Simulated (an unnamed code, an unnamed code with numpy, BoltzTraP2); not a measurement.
# PtBr2 (invented, rutile type): deformation potentials from strained cells, part 2 of 2

What does a small strain do to the gap and valleys of PtBr2 (invented, rutile type)? The cell was relaxed beforehand at this level; its volume lies 1.6 % over that of the starting entry.

unnamed code; DFT LDA, scalar-relativistic, plane waves, PAW.

So far. Step 5 (Strained cell: uniform, -0.5 %): The pressure is 0.43 GPa.

### Step 8. Strained cell: along z, +0.5 %

A stretch along z gives the potentials and stresses for that axis.

The cell differs from the one that the last finished run ended in (a 6.725 → 6.759 Å, c 3.592 → 3.610 Å).

The input, input.yaml:

```yaml
crystal:
  lattice:
    - [6.7591016295, 0.0, 0.0]
    - [0.0, 6.7591016295, 0.0]
    - [0.0, 0.0, 3.610171493]
  atoms:
    - { symbol: Pt, position: [0.0, 0.0, 0.0] }
    - { symbol: Pt, position: [0.5, 0.5, 0.5] }
    - { symbol: Br, position: [0.3285139095, 0.3285139095, 0.0] }
    - { symbol: Br, position: [0.6714860905, 0.6714860905, 0.0] }
    - { symbol: Br, position: [0.8285139095, 0.1714860905, 0.5] }
    - { symbol: Br, position: [0.1714860905, 0.8285139095, 0.5] }
kpoints:
  mp_grid: { grid: [4, 4, 6] }
hamiltonian:
  xc: lda
scf:
  occupations: { method: gaussian, width: 0.01 }
  n_extra_bands: 9
output:
  forces: true
  stress: true
  eigenvalues: true
  eigenstates:
    kpoints:
      - [0.0, 0.0, -0.251409873]
      - [-0.063367402, -0.305482022, 0.0]
      - [-0.063367402, 0.305482022, 0.0]
      - [-0.305482022, -0.063367402, 0.0]
      - [0.305482022, -0.063367402, 0.0]
  write_potential: true
  volumetric_format: npy
relax:
  adjacent_minimum: "off"
  f_tol: 0.002
  max_steps: 30
```

Command:

```sh
> dft run input.yaml --threads 4 --pin off --max-ram 9216MiB --backend cpu --events-out ev --progress --plain --runs-dir out
```

Numbers of over 12 decimals in the logs are rounded to 6 here.

Output:

```text
[...]
Crystal: 6 atoms, lattice volume = 164.932 Å³
Basis set: ecut = 420 eV, 3165 PW (Γ)
Bands: 41, of which v1, the nominal top of the filled ones, is band 32 counted from 1 (31 counted from 0)
Symmetry: 16 space group operations
[...]
k-points: 24 of 96
[...]
F+E_penalty+E_count = -35266.02935578 eV   max|allowed force component| = 8.303e-5 eV/Å
  atoms:
    - { symbol: Pt, position: [0, 0, 0.0] }
    - { symbol: Pt, position: [0.500000, 0.500000, 0.500000] }
    - { symbol: Br, position: [0.329200, 0.329200, 0.0] }
    - { symbol: Br, position: [0.670800, 0.670800, 0.0] }
    - { symbol: Br, position: [0.829200, 0.170800, 0.500000] }
    - { symbol: Br, position: [0.170800, 0.829200, 0.500000] }
[key lines of the parts left out:]
SCF converged after 5 iterations
Free energy (F): -35266.029356 eV
Fermi energy:    6.552013 eV
P = ⅓ Tr σ = -0.2546 GPa (-2.546 kbar)
```

The job ended after 5.1 s (4 threads of Intel Xeon Platinum 8488C (Sapphire Rapids), shared host; peak memory 0.58 GiB; 19 s of CPU time).

From the run's Fermi level; bands 1 to 32 are filled. Levels at the listed points:

```
     k1       k2       k3  band 30 (eV)  band 31 (eV)  band 32 (eV)  band 33 (eV)  band 34 (eV)  band 35 (eV)
      0        0  -0.2514        -1.189        -1.179       -0.7404        0.4193        0.4193         3.831
-0.0634  -0.3055        0       -0.8129       -0.7582       -0.4925         1.296         1.311         3.049
-0.0634   0.3055        0       -0.8129       -0.7582       -0.4925         1.296         1.311         3.049
-0.3055  -0.0634        0       -0.8129       -0.7582       -0.4925         1.296         1.311         3.049
 0.3055  -0.0634        0       -0.8129       -0.7582       -0.4925         1.296         1.311         3.049
```

### Step 9. Strained cell: along z, -0.5 %

The same strain reversed: the difference of the two runs gives the linear term.

The cell differs from the one that the last finished run ended in (c 3.610 → 3.574 Å).

input.yaml: that of step 8 with these lines changed.

```diff
@@ -4,3 +4,3 @@
     - [0.0, 6.7591016295, 0.0]
-    - [0.0, 0.0, 3.610171493]
+    - [0.0, 0.0, 3.5742493886]
   atoms:
```

Output:

```text
[...]
Crystal: 6 atoms, lattice volume = 163.291 Å³
Basis set: ecut = 420 eV, 3155 PW (Γ)
Bands: 41, of which v1, the nominal top of the filled ones, is band 32 counted from 1 (31 counted from 0)
Symmetry: 16 space group operations
[...]
k-points: 24 of 96
[...]
--- Relaxed structure (3 steps of the walk, 3 accepted, 0 SCFs on fresh bases) ---
  F+E_penalty+E_count = -35266.02914606 eV   max|allowed force component| = 8.948e-5 eV/Å
  atoms:
    - { symbol: Pt, position: [0, 0, 0.0] }
    - { symbol: Pt, position: [0.5, 0.5, 0.5] }
    - { symbol: Br, position: [0.327787, 0.327787, 0.0] }
    - { symbol: Br, position: [0.672213, 0.672213, 0.0] }
    - { symbol: Br, position: [0.827787, 0.172213, 0.5] }
    - { symbol: Br, position: [0.172213, 0.827787, 0.5] }
[key lines of the parts left out:]
SCF converged after 5 iterations
Free energy (F): -35266.029146 eV
Fermi energy:    6.695914 eV
P = ⅓ Tr σ = 0.2583 GPa (2.583 kbar)
```

Wall time 4.8 s (4 threads); peak memory 0.59 GiB; 17 s of CPU time.

From the run's Fermi level; bands 1 to 32 are filled. Levels at the listed points:

```
     k1       k2       k3  band 30 (eV)  band 31 (eV)  band 32 (eV)  band 33 (eV)  band 34 (eV)  band 35 (eV)
      0        0  -0.2514        -1.208        -1.181        -0.726        0.4123        0.4123         3.829
-0.0634  -0.3055        0        -0.832       -0.7705       -0.5116         1.278         1.293         3.063
-0.0634   0.3055        0        -0.832       -0.7705       -0.5116         1.278         1.293         3.063
-0.3055  -0.0634        0        -0.832       -0.7705       -0.5116         1.278         1.293         3.063
 0.3055  -0.0634        0        -0.832       -0.7705       -0.5116         1.278         1.293         3.063
```

### Step 10. Deformation potentials

Levels of different cells share no zero. Differences between bands need none; single edges are taken against the potential at the nuclei and a deep semicore band.

This step: DFT LDA, scalar-relativistic, plane waves, PAW (unnamed code with numpy post-processing).

Numbers from this step:

- modulus for uniform scaling (Voigt): 27.7 GPa
- conduction volume potential: -0.452 eV, from the deepest semicore band
- valence volume potential: -3.753 eV, from the deepest semicore band
- longitudinal constants: 15.1, 15.1, 118.5 GPa, along x, y and z of the run's Cartesian frame, ions relaxed
- effective acoustic potentials: 1.17, 3.83 eV, electrons and holes, as the scattering model takes them: the volume part, with a shear part where a uniaxial potential or b and d were obtained; below cubic symmetry the r.m.s. over the strain directions that were run, each counted once
- bulk modulus: 14.9 GPa
- volume deformation potential of the gap: 3.301 eV, dE_gap/dlnV
- pressure coefficient of the gap: -384.7 meV/GPa

Central differences at +-0.005; hydro per unit volume strain; mean over a degenerate set; potential at the nuclei: smooth potential under a Gaussian of 0.2 Å, mean over atoms; neither reference gives absolute potentials. Deformation, by row:

```
strain        band          point  kx (Å⁻¹)  ky (Å⁻¹)  kz (Å⁻¹)  dE/d(strain), from the electrostatic potential at the nuclei (eV)  the same from the deepest semicore band (eV)  lowest branch less the mean (eV)  highest branch less the mean (eV)
 hydro  conduction       Γ-Z 0.50         0         0     -0.44                                                             -0.257                                        -0.452                                 0                                  0
 hydro     valence  (0.06,0.31,0)    -0.059    -0.284         0                                                             -3.558                                        -3.753                                 -                                  -
    xx  conduction       Γ-Z 0.50         0         0     -0.44                                                              0.262                                         0.143                            -0.074                              0.074
    xx     valence  (0.06,0.31,0)    -0.059    -0.284         0                                                              -5.18                                          -5.3                                 -                                  -
    xx     valence  (0.06,0.31,0)    -0.284    -0.059         0                                                             -5.382                                        -5.501                                 -                                  -
    zz  conduction       Γ-Z 0.50         0         0     -0.44                                                              -1.31                                        -1.653                                 0                                  0
    zz     valence  (0.06,0.31,0)    -0.059    -0.284         0                                                             -0.099                                        -0.442                                 -                                  -
```

One per cent more volume, by uniform scaling, moves the gap of 0.92 eV by +33 meV.

### Step 11. Results

```
modulus for uniform scaling (Voigt)     : 27.7 GPa
conduction volume potential             : -0.452 eV, from the deepest semicore band
valence volume potential                : -3.753 eV, from the deepest semicore band
longitudinal constants                  : 15.1, 15.1, 118.5 GPa, along x, y and z of the run's Cartesian frame, ions relaxed
effective acoustic potentials           : 1.17, 3.83 eV, electrons and holes, as the scattering model takes them: the volume part, with a shear part where a uniaxial potential or b and d were obtained; below cubic symmetry the r.m.s. over the strain directions that were run, each counted once
bulk modulus                            : 14.9 GPa
volume deformation potential of the gap : 3.301 eV, dE_gap/dlnV
pressure coefficient of the gap         : -384.7 meV/GPa
```

In words: The gap changes by 3.30 eV per unit of uniform volume strain, and by -385 meV per GPa of hydrostatic pressure. Uniform shrinking of the cell narrows the gap. Pressure strains the axes unevenly, the soft one most, so the pressure coefficient follows from the strain along each axis and is not the volume potential over the bulk modulus. Differences between bands need no reference. Shifts of a single edge depend on the reference, and neither one used here is absolute. Spin–orbit coupling is left out, which can shift and split bands of the heavier elements. The structure was built on a prototype and is not known to exist; its stability against other structures was not tested. A valley off the symmetry points is so flat that its masses mean little at room temperature. Below cubic symmetry pressure strains the axes unequally, so the pressure coefficient is built from the potentials along the axes and differs from −a/B.

[Launcher and loader lines and one remark on files are left out of these logs.]

[Logs are printed without paths, hosts, clocks, repeated set-up lines and the standing remarks that a program may print on its own settings, such as how far it seeks lower states.]

[Hosts, paths, dates, database ids (printed as entryN), source tags and the programs' standing remarks are cut or masked in the printed files.]
